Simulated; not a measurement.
# The potential step between two gates: 2H-WSe2 3 layers, 2H (AA')

Two oppositely charged gates put a neutral stack in a displacement field D. The voltage between them is D/ε₀ times an electrical distance, shorter than the real one because the stack screens.

How it was computed: unnamed code, plane waves with PAW datasets (the program's set soft_1), PBE-D3(BJ); isolated slab, charged sheets 5 Å from the outer atoms behind model barriers, atoms held. Voltages count from the uncharged case.

| run | D/ε₀ (V/nm) | step in an electron's potential, upper less lower gate (eV) |
| --- | --- | --- |
| run 1 | −1.810 | −1.703 |
| run 2 | 0.000 | 0.000 |
| run 3 | 0.905 | 0.852 |
| run 4 | 1.810 | 1.703 |
| run 5 | 2.714 | 2.554 |
| run 6 | 3.619 | ? |

Q: Estimate the withheld value from the rows shown.

A least-squares line through the 5 rows shown has slope 0.9410 and intercept 0.0001; no row lies more than 0.001 eV off it. The size of the slope, 0.941 nm, is the electrical distance; the sheets are 2.617 nm apart, and screening reaches beyond the outer atoms. At 3.619 it gives 0.9410 × 3.619 + 0.0001 = 3.406 eV, beyond the rows fitted. Rounding and scatter of the rows alone allow about ±0.001 eV there.

The run itself gives 3.404 eV: a miss of −0.002 eV, or 0.1 % of the value. Screening stays linear to within 1 % over this range.

**Limits.** The gates are model sheets, not atoms. Spin-orbit coupling is left out, which changes the bands of elements this heavy.

Wall times in the study that this comes from, which may hold more runs than are used here (PBE-D3(BJ), WSe2, 9 atoms, cutoff 420 eV), all on 4 threads of Arm Neoverse V1, shared host:

| run | k-mesh | runs | wall time |
| --- | --- | --- | --- |
| cell relaxation | 12×12×1 | 1 | 6.3 min |
| SCF, bands and DOS | 24×24×1 | 3 | 3.8 to 4.2 min each |
| SCF and bands | 24×24×1 | 3 | 3.9 to 4 min each |
